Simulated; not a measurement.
## The Ga2STe monolayer under a gate

How does the Ga2STe monolayer take up charge from its gate?

Program: an electronic-structure code. Level of theory: plane-wave DFT, LDA, built-in PAW. Results are calculated unless marked as measured.

## Step 1: The structure

The cell holds 4 atoms: 1 Te, 2 Ga and 1 S. Cell: a = 3.845 Å, b = 3.845 Å, c = 39.951 Å, α = 90.0°, β = 90.0°, γ = 120.0°. Vacuum lies along c.

## Step 2: Relaxation

The starting cell is a guess, so the in-plane lattice and the atoms are relaxed first, with the slab cut off from its images along the normal.

Input file input.yaml:

```yaml
crystal:
  lattice:
    - [3.8454, 0.0, 0.0]
    - [-1.9227, 3.3302140877, 0.0]
    - [0.0, 0.0, 39.9507218109]
  atoms:
    - { symbol: Te, position: [0.3333333333, 0.6666666667, 0.4442973542] }
    - { symbol: Ga, position: [0.0, 0.0, 0.4795887596] }
    - { symbol: Ga, position: [0.0, 0.0, 0.5406640015] }
    - { symbol: S, position: [0.3333333333, 0.6666666667, 0.5557026458] }
  periodic: [true, true, false]
kpoints:
  mp_grid: { grid: [12, 12, 1] }
hamiltonian:
  xc: lda
scf:
  occupations: { method: fermi_dirac, width: 0.05 }
  convergence: { dr2_threshold: 1.0e-09 }
relax:
  f_tol: 0.004
  max_steps: 90
  cell: {}
output:
  write_potential: true
  write_density: true
  volumetric_format: npy
```

Launch:

```
> dft run input.yaml --threads 4 --pin off --max-ram 6144MiB --backend cpu --events-out ev --progress --plain --runs-dir out
```

Numbers of over 12 decimals in the logs are rounded to 6 here.

Output:

```text
Warning: relax.cell: scf.convergence.dr2_threshold = 1e-9 eV is looser than the 1.91549450332e-10 eV advised for a relaxation that steers and ends on the stress (1e-10 eV for each atom of the cell: 4, times the square of relax.cell.stress_2d_tol = 0.05 N/m over 14.5 Å (the atoms' height at the walk's start and 5 Å past either face), 3.460e-2 GPa, over a crystal's default 0.05). What an SCF threshold leaves in a stress goes as its square root, and in the free energy as the threshold itself, and one threshold admits the most on a small cell: [figures from the program's tests cut] Set scf.convergence.dr2_threshold to 1.91549450332e-10 eV or tighter. [rest of the remark cut]
Engine: dft, x86_64-unknown-linux-gnu
Pseudopotentials: kind: paw
Pseudopotential: Te, paw, valence charge 16, recommended cutoff 420 eV (normal), Te.paw
Pseudopotential: Ga, paw, valence charge 13, recommended cutoff 420 eV (normal), Ga.paw
Pseudopotential: S, paw, valence charge 6, recommended cutoff 420 eV (normal), S.paw
Functional definition: SPW92
  exchange = slater_x
  correlation = pw_c
Crystal: 4 atoms, lattice volume = 511.609 Å³
Basis set: ecut = 420 eV, 9937 PW (Γ)
Bands: 29, of which v1, the nominal top of the filled ones, is band 24 counted from 1 (23 counted from 0)
Symmetry: 6 space group operations
Space group: P3m1 (ITA 156), of the structure as read, at distance tolerance 8.0e-5 Å
k-points: 19 of 144 (time reversal used)
Non-local potential: Te, projectors of the file, l = 0: 2, l = 1: 2, l = 2: 2, l = 3: 2
Non-local potential: Ga, projectors of the file, l = 0: 2, l = 1: 2, l = 2: 3, l = 3: 1
Non-local potential: S, projectors of the file, l = 0: 2, l = 1: 2, l = 2: 2
PAW form: soft (Blöchl's): semilocal exchange-correlation on the pseudo side does not see the compensation charge
PAW frozen core: Te, regenerated for the run's functional, and the local potential with it (the file was generated under x = pbe(κ = 0.804, μ = 0.219515), c = pbe(β = 0.066725))
PAW frozen core: Ga, regenerated for the run's functional, and the local potential with it (the file was generated under x = pbe(κ = 0.804, μ = 0.219515), c = pbe(β = 0.066725))
PAW frozen core: S, regenerated for the run's functional, and the local potential with it (the file was generated under x = pbe(κ = 0.804, μ = 0.219515), c = pbe(β = 0.066725))
PAW one-centre angular grid: Te, 590 points (default); XC on 64 Gauss nodes
PAW one-centre angular grid: Ga, 590 points (default); XC on 64 Gauss nodes
PAW one-centre angular grid: S, 110 points (default); XC on 64 Gauss nodes
Initial density: superposition of atomic densities (neutral atoms: chi_scale 0, normalization atom), corrected by the library's trained network
Initial wavefunctions: pseudopotential atomic-orbital guess
Functional: x = slater, c = lda
SCF iter   1: F=—  HF=-15111.883805 eV  |F-HF|=—  |Δ(HF+E_count)|=         —  Δρ=2.40e-3  dr2=5.46e-2  ethr=1.77e-3  ⟨swp⟩=12.7  Hψ=3675  notcnv=0
preconditioner: auto → Resta (q_TF=auto, 1.839 Å⁻¹)  ε∞=1.5  [insulator: Δε(μ)=0.409 eV  Ē_g=13.941 eV  σ=0.050 eV  W_gap=0.96  n_scr=22 (ndim 8)  ℏωp=10.1 eV  f_vac=0.785  D(μ)=0.03/eV (n_scr^D=0)  ε∞_Penn≈1.5  vacuum switching on, ρ_ref=1.4e-2 e/Å³]
SCF iter   2: F=—  HF=-15111.895167 eV  |F-HF|=—  |Δ(HF+E_count)|=   1.14e-2  Δρ=1.96e-3  dr2=2.72e-1  ethr=1.14e-4  ⟨swp⟩=4.4  Hψ=1389  notcnv=0  defer=6
preconditioner: auto → LDOS  [metal: Δε(μ)=0.097 eV  Ē_g=13.936 eV  σ=0.050 eV  W_gap=0.38  n_scr=22 (ndim 8)  ℏωp=10.1 eV  f_vac=0.786  D(μ)=0.71/eV (n_scr^D=6)  β→1.0]
SCF iter   3: F=—  HF=-15111.880661 eV  |F-HF|=—  |Δ(HF+E_count)|=   1.45e-2  Δρ=9.18e-4  dr2=2.81e-2  ethr=1.14e-4  ⟨swp⟩=5.0  Hψ=1033  notcnv=0  defer=6
SCF iter   4: F=—  HF=-15111.876451 eV  |F-HF|=—  |Δ(HF+E_count)|=   4.21e-3  Δρ=2.62e-4  dr2=3.07e-3  ethr=5.86e-5  ⟨swp⟩=3.7  Hψ=1133  notcnv=0  defer=5
SCF iter   5: F=—  HF=-15111.875949 eV  |F-HF|=—  |Δ(HF+E_count)|=   5.03e-4  Δρ=1.04e-4  dr2=7.07e-5  ethr=6.41e-6  ⟨swp⟩=2.9  Hψ=921  notcnv=0  defer=5
SCF iter   6: F=—  HF=-15111.875933 eV  |F-HF|=—  |Δ(HF+E_count)|=   1.58e-5  Δρ=2.54e-5  dr2=8.67e-6  ethr=1.47e-7  ⟨swp⟩=3.1  Hψ=1239  notcnv=0  defer=5
SCF iter   7: F=—  HF=-15111.875935 eV  |F-HF|=—  |Δ(HF+E_count)|=   1.77e-6  Δρ=7.96e-6  dr2=2.45e-7  ethr=1.81e-8  ⟨swp⟩=3.0  Hψ=990  notcnv=0  defer=5
SCF iter   8: F=—  HF=-15111.875949 eV  |F-HF|=—  |Δ(HF+E_count)|=   1.44e-5  Δρ=2.80e-6  dr2=3.74e-8  ethr=5.10e-10  ⟨swp⟩=2.9  Hψ=1269  notcnv=0  defer=5
SCF iter   9: F=—  HF=-15111.875949 eV  |F-HF|=—  |Δ(HF+E_count)|=   2.11e-8  Δρ=7.44e-7  dr2=5.71e-9  ethr=7.80e-11  ⟨swp⟩=2.7  Hψ=1116  notcnv=0  defer=5
SCF iter  10: F=-15111.875949 eV  HF=-15111.875949 eV  |F-HF|=2.69e-10  |Δ(HF+E_count)|=   1.37e-9  Δρ=2.18e-7  dr2=5.55e-10  ethr=2.08e-12  ⟨swp⟩=11.5  Hψ=4375  notcnv=0
SCF 1 converged in 10 iterations: F = -15111.875949 eV  dr2 = 5.55e-10
  greatest PAW one-centre occupation: 0.999 electrons in one spin orbital (limit 2), on the Te atom at site 0 (counted from 0), in its partial waves of l = 2
relax step   1: F+E_penalty+E_count = -15111.87594897 eV  Δ(F+E_penalty+E_count) = +0.000e0 eV  max|allowed force component| = 1.500e0 eV/Å  Δτ_max = 0.0000 Å  P = +1.266 N/m  Ω = 511.609 Å³  fix = [c, alpha, beta]  reactions: c +0.000 N/m  (10 SCF iters, accepted)
Crystal: 4 atoms, lattice volume = 507.404 Å³
Basis set: ecut = 420 eV, 9901 PW (Γ)
Initial density: handed on by an earlier stage of this run
Initial wavefunctions: those handed on with the density
iter 1 solved again at ethr=6.29e-4 eV; its pass at ethr=3.10e-3 eV (dr2=3.02e-1 eV) is discarded
SCF iter   1: F=—  HF=-15112.144078 eV  |F-HF|=—  |Δ(HF+E_count)|=         —  Δρ=3.55e-3  dr2=3.01e-1  ethr=6.29e-4  ⟨swp⟩=2.1  Hψ=3949  notcnv=0
preconditioner: auto → Resta (q_TF=auto, 1.842 Å⁻¹)  ε∞=1.5  [insulator: Δε(μ)=0.757 eV  Ē_g=14.024 eV  σ=0.050 eV  W_gap=1.00  n_scr=22 (ndim 8)  ℏωp=10.2 eV  f_vac=0.786  D(μ)=0.00/eV (n_scr^D=0)  ε∞_Penn≈1.5  vacuum switching on, ρ_ref=1.4e-2 e/Å³]
SCF iter   2: F=—  HF=-15112.222202 eV  |F-HF|=—  |Δ(HF+E_count)|=   7.81e-2  Δρ=4.32e-3  dr2=1.11e0  ethr=6.26e-4  ⟨swp⟩=6.3  Hψ=1364  notcnv=0  defer=3  recentre
SCF iter   3: F=—  HF=-15112.109664 eV  |F-HF|=—  |Δ(HF+E_count)|=   1.13e-1  Δρ=2.35e-3  dr2=4.32e-2  ethr=6.26e-4  ⟨swp⟩=5.8  Hψ=1127  notcnv=0  defer=11
SCF iter   4: F=—  HF=-15112.099593 eV  |F-HF|=—  |Δ(HF+E_count)|=   1.01e-2  Δρ=4.77e-4  dr2=7.48e-4  ethr=9.00e-5  ⟨swp⟩=3.9  Hψ=1179  notcnv=0  defer=8
[...]
SCF iter   7: F=—  HF=-15112.142703 eV  |F-HF|=—  |Δ(HF+E_count)|=   3.98e-8  Δρ=1.51e-5  dr2=1.04e-6  ethr=1.67e-8  ⟨swp⟩=3.4  Hψ=1267  notcnv=0  defer=3
SCF iter   8: F=—  HF=-15112.142719 eV  |F-HF|=—  |Δ(HF+E_count)|=   1.65e-5  Δρ=5.88e-6  dr2=1.83e-7  ethr=2.16e-9  ⟨swp⟩=3.0  Hψ=1253  notcnv=0  defer=3
SCF iter   9: F=—  HF=-15112.142719 eV  |F-HF|=—  |Δ(HF+E_count)|=   7.88e-8  Δρ=2.30e-6  dr2=2.73e-8  ethr=3.82e-10  ⟨swp⟩=2.4  Hψ=1010  notcnv=0  defer=3
SCF iter  10: F=—  HF=-15112.142719 eV  |F-HF|=—  |Δ(HF+E_count)|=   4.74e-9  Δρ=6.63e-7  dr2=1.71e-9  ethr=5.68e-11  ⟨swp⟩=2.9  Hψ=1076  notcnv=0  defer=3
SCF iter  11: F=-15112.142719 eV  HF=-15112.142719 eV  |F-HF|=1.71e-10  |Δ(HF+E_count)|=  1.82e-10  Δρ=1.84e-7  dr2=9.63e-11  ethr=2.08e-12  ⟨swp⟩=11.5  Hψ=4319  notcnv=0
SCF 3 converged in 11 iterations: F = -15112.142719 eV  dr2 = 9.63e-11
relax step   3: F+E_penalty+E_count = -15112.14271931 eV  Δ(F+E_penalty+E_count) = -4.301e-2 eV  max|allowed force component| = 6.294e-1 eV/Å  Δτ_max = 0.1897 Å  P = -0.219 N/m  Ω = 489.554 Å³  energy of the carried Pulay correction = +8.251e-4 eV  fix = [c, alpha, beta]  reactions: c -0.000 N/m  (11 SCF iters, accepted)
[...]
relax step   4: F+E_penalty+E_count = -15112.16994373 eV  Δ(F+E_penalty+E_count) = -2.722e-2 eV  max|allowed force component| = 1.237e-1 eV/Å  Δτ_max = 0.1126 Å  P = +0.137 N/m  Ω = 496.022 Å³  energy of the carried Pulay correction = +5.794e-4 eV  fix = [c, alpha, beta]  reactions: c +0.000 N/m  (10 SCF iters, accepted)
[...]
relax step   5: F+E_penalty+E_count = -15112.17370453 eV  Δ(F+E_penalty+E_count) = -3.761e-3 eV  max|allowed force component| = 3.274e-2 eV/Å  Δτ_max = 0.0272 Å  P = -0.038 N/m  Ω = 495.321 Å³  energy of the carried Pulay correction = +6.059e-4 eV  fix = [c, alpha, beta]  reactions: c -0.000 N/m  (9 SCF iters, accepted)
[...]
relax step   6: F+E_penalty+E_count = -15112.17375317 eV  Δ(F+E_penalty+E_count) = -4.864e-5 eV  max|allowed force component| = 7.168e-4 eV/Å  Δτ_max = 0.0016 Å  P = -0.009 N/m  Ω = 495.285 Å³  energy of the carried Pulay correction = +6.072e-4 eV  fix = [c, alpha, beta]  reactions: c -0.000 N/m  (7 SCF iters, accepted)
Initial wavefunctions: pseudopotential atomic-orbital guess (no wavefunctions were taken with the density)
iter 1 solved again at ethr=4.31e-7 eV; its pass at ethr=3.10e-3 eV (dr2=2.07e-4 eV) is discarded
SCF iter   1: F=—  HF=-15112.173181 eV  |F-HF|=—  |Δ(HF+E_count)|=         —  Δρ=1.42e-5  dr2=2.23e-7  ethr=4.31e-7  ⟨swp⟩=5.1  Hψ=6103  notcnv=0
eigensolver tolerance schedule: the retry pair's looser diagonalisation over-reported the residual by 928.98 of it (diagonalisation noise at 0.15 of the residual, at the tolerance the schedule requests for it); recorded, not acted on — ethr = c·dr2/N_el stays at c = 1.0e-1
preconditioner: auto → Resta (q_TF=auto, 1.849 Å⁻¹)  ε∞=1.5  [insulator: Δε(μ)=0.834 eV  Ē_g=13.927 eV  σ=0.050 eV  W_gap=1.00  n_scr=22 (ndim 8)  ℏωp=10.3 eV  f_vac=0.781  D(μ)=0.00/eV (n_scr^D=0)  ε∞_Penn≈1.5  vacuum switching on, ρ_ref=1.4e-2 e/Å³]
SCF iter   2: F=—  HF=-15112.173192 eV  |F-HF|=—  |Δ(HF+E_count)|=   1.15e-5  Δρ=9.79e-6  dr2=1.74e-7  ethr=4.64e-10  ⟨swp⟩=4.2  Hψ=1565  notcnv=0
SCF iter   3: F=—  HF=-15112.173192 eV  |F-HF|=—  |Δ(HF+E_count)|=   2.10e-8  Δρ=2.27e-6  dr2=1.18e-7  ethr=3.62e-10  ⟨swp⟩=2.0  Hψ=911  notcnv=0
SCF iter   4: F=—  HF=-15112.173192 eV  |F-HF|=—  |Δ(HF+E_count)|=   3.48e-9  Δρ=1.68e-6  dr2=2.41e-7  ethr=2.45e-10  ⟨swp⟩=3.4  Hψ=1181  notcnv=0
SCF iter   5: F=—  HF=-15112.173192 eV  |F-HF|=—  |Δ(HF+E_count)|=   2.39e-8  Δρ=5.53e-7  dr2=1.46e-8  ethr=2.45e-10  ⟨swp⟩=1.8  Hψ=584  notcnv=0
SCF iter   6: F=-15112.173192 eV  HF=-15112.173192 eV  |F-HF|=1.98e-10  |Δ(HF+E_count)|=   1.11e-9  Δρ=1.74e-7  dr2=1.44e-10  ethr=2.08e-12  ⟨swp⟩=13.5  Hψ=4928  notcnv=0
SCF 7 converged in 6 iterations: F = -15112.173192 eV  dr2 = 1.44e-10
relax step   7: F+E_penalty+E_count = -15112.17319212 eV  Δ(F+E_penalty+E_count) = +5.611e-4 eV  max|allowed force component| = 5.976e-4 eV/Å  Δτ_max = 0.0000 Å  P = -0.011 N/m  Ω = 495.285 Å³  fix = [c, alpha, beta]  reactions: c -0.000 N/m  stress off target by 1.10e-2 N/m on what of the cell is left free  SCF on the basis re-selected at this cell (its energy is not comparable with the rows above)  (6 SCF iters)
basis re-selected at this cell: Δ(F+E_penalty+E_count) = +5.611e-4 eV, ΔP = -0.002 N/m vs the last step (what re-selecting the basis moved, of the pressure what is left beyond the Pulay correction that the steps carried, after the strain that the cell walked since its last selection, with what the two solves' SCF thresholds leave and, on support functions, any second-order correction that the steps lacked; it is no m [...]
WARN: The output density's exchange-correlation potential varies sharply where the density is thin. Do not read a vacuum level from v_tot or v_xc, or from such a field of the output density. On a cell that repeats whose density bears no net charge and no dipole along the vacuum's axis use v_es (v_loc + v_h of the components); under efield.dipole_correction with no amplitude use v_es + v_field, which holds any externa [...]
SCF converged after 6 iterations
Free energy (F): -15112.173192 eV
Harris-Foulkes:  -15112.173192 eV  (|F-HF|=1.98e-10)
Internal energy: -15112.173187 eV  (E = F + TS)
E sigma→0 (E₀):  -15112.173190 eV
Entropy (-TS):   -0.000005 eV (-0.001 meV/atom)
Fermi energy:    -4.697861 eV
--- Per-component energies (eV) ---
  E_band       = -1014.347918
  E_kinetic    = 521.270352
  E_local      = -137686.259240  (includes V_loc(G=0)·N_el)
  E_nonlocal   = 577.779716
  E_hartree    = 68548.559374
  E_xc         = -357.632200
  E_vxc        = -309.616471  (∫ρ·V_xc dr)
  E_paw        = -8903.789436  (= ΣΔE_a)
  E_vpaw       = -1214.640296  (= ΣTr[D̂ρ^β])
  E_aug_tail   = -0.000430  (compensation charges beyond the density's cutoff)
  E_ewald      = 62183.609858
  E_core_change = 4.288819  (= ΣΔE_core)
  E_smearing   = -0.000005  (= −TS)
  E_closure    = 0.000000  (closes the sum)
  Σ components = -15112.173192   (vs F -15112.173192, Δ=0.00e0)
--- Forces (eV/Å), atoms counted from 1 ---
  atom   1  Te     0.00000000     0.00000000    -0.00008204
  atom   2  Ga     0.00000000    -0.00000000    -0.00031265
  atom   3  Ga     0.00000000    -0.00000000     0.00040473
  atom   4  S      0.00000000     0.00000000    -0.00078164
  max |Σ_I F_I| component: 7.72e-4 eV/Å
--- 2D stress c σ (N/m, compression-positive) ---
       -0.011010      -0.000000       0.000000
       -0.000000      -0.011010      -0.000000
        0.000000      -0.000000      -0.000000
  P = ½ c Tr σ = -0.0110 N/m
--- Band table (eV; the first three rows and the last of 19) ---
  k-point 0: bands = [... 20 lower, -7.4317, -6.1270, -5.1313, -5.1313, -4.2970, -2.1194, -1.4876, -1.4876, ... 1 higher]
  k-point 1: bands = [... 20 lower, -7.5246, -6.0983, -5.8157, -5.3075, -3.9063, -1.9359, -1.5128, -1.3271, ... 1 higher]
  k-point 2: bands = [... 20 lower, -7.7589, -7.1835, -5.9621, -5.7154, -3.3572, -2.5126, -1.1790, -0.9845, ... 1 higher]
  k-point 18: bands = [... 20 lower, -9.3034, -8.0636, -7.5672, -7.1362, -3.5644, -2.7480, -1.0879, -0.6149, ... 1 higher]
  the weakly bound empty levels are not read free of the cell's end (no_gap_told)
--- Relaxed structure (6 steps of the walk, 6 accepted, 1 SCFs on fresh bases) ---
  F+E_penalty+E_count = -15112.17319212 eV   max|allowed force component| = 5.976e-4 eV/Å   (the final SCF, on the basis selected at the relaxed cell)
  cell:  # Å, volume = 495.2851 Å³
    - [3.783554, 0.0, 0]
    - [-1.891777, 3.276654, 0]
    - [0, 0, 39.9507218109]
  atoms:
    - { symbol: Te, position: [0.333333, 0.666667, 0.443440] }
    - { symbol: Ga, position: [0, -3.7007434155248937e-17, 0.477568] }
    - { symbol: Ga, position: [0, -3.7007434155248937e-17, 0.537641] }
    - { symbol: S, position: [0.333333, 0.666667, 0.561604] }
```

Run time: 31 s. Hardware: 4 threads of AMD EPYC 9R14 (Zen 4), shared host; peak memory 0.92 GiB; 2 min of CPU time.

Step by step:

```
step  energy less that of the first step (eV)  largest force component (eV/Å)  volume (Å³)
   1                                   0.0000                          1.5005       511.61
   2                                  -0.2238                          0.8980       507.40
   3                                  -0.2668                          0.6294       489.55
   4                                  -0.2940                          0.1237       496.02
   5                                  -0.2978                          0.0327       495.32
   6                                  -0.2978                          0.0007       495.28
  7*                                  -0.2972                          0.0006       495.28
```

Relaxation steps marked * repeat the geometry before them on a plane-wave basis chosen anew for their cell, so energy and pressure can jump there.

The run keeps the 6 symmetry operations that it works with, so distortions that break them were not tested.

```
cell as run  before  after  change
      a (Å)   3.845  3.784  -1.6 %
      b (Å)   3.845  3.784  -1.6 %
```

The atoms that moved most (Å, along periodic axes as changes of fractional coordinates times the final cell, across vacuum about the mean position):

```
atom     dx     dy      dz  length
  S4  0.000  0.000   0.236   0.236
 Ga3  0.000  0.000  -0.121   0.121
 Ga2  0.000  0.000  -0.081   0.081
 Te1  0.000  0.000  -0.034   0.034
```

The lattice constant a goes from 3.845 to 3.784 Å.

(Part 1 of 3 ends here.)

[Logs are printed without paths, hosts, clocks, repeated set-up lines and the standing remarks that a program may print on its own settings, such as how far it seeks lower states.]

[Hosts, paths, dates, database ids (printed as entryN), source tags and the programs' standing remarks are cut or masked in the printed files.]

[Maps of the electrostatic potential energy from the program leave out the sawtooth potential of an applied field or a dipole correction, so their vacuum need not be flat; planar profiles and work functions include it.]
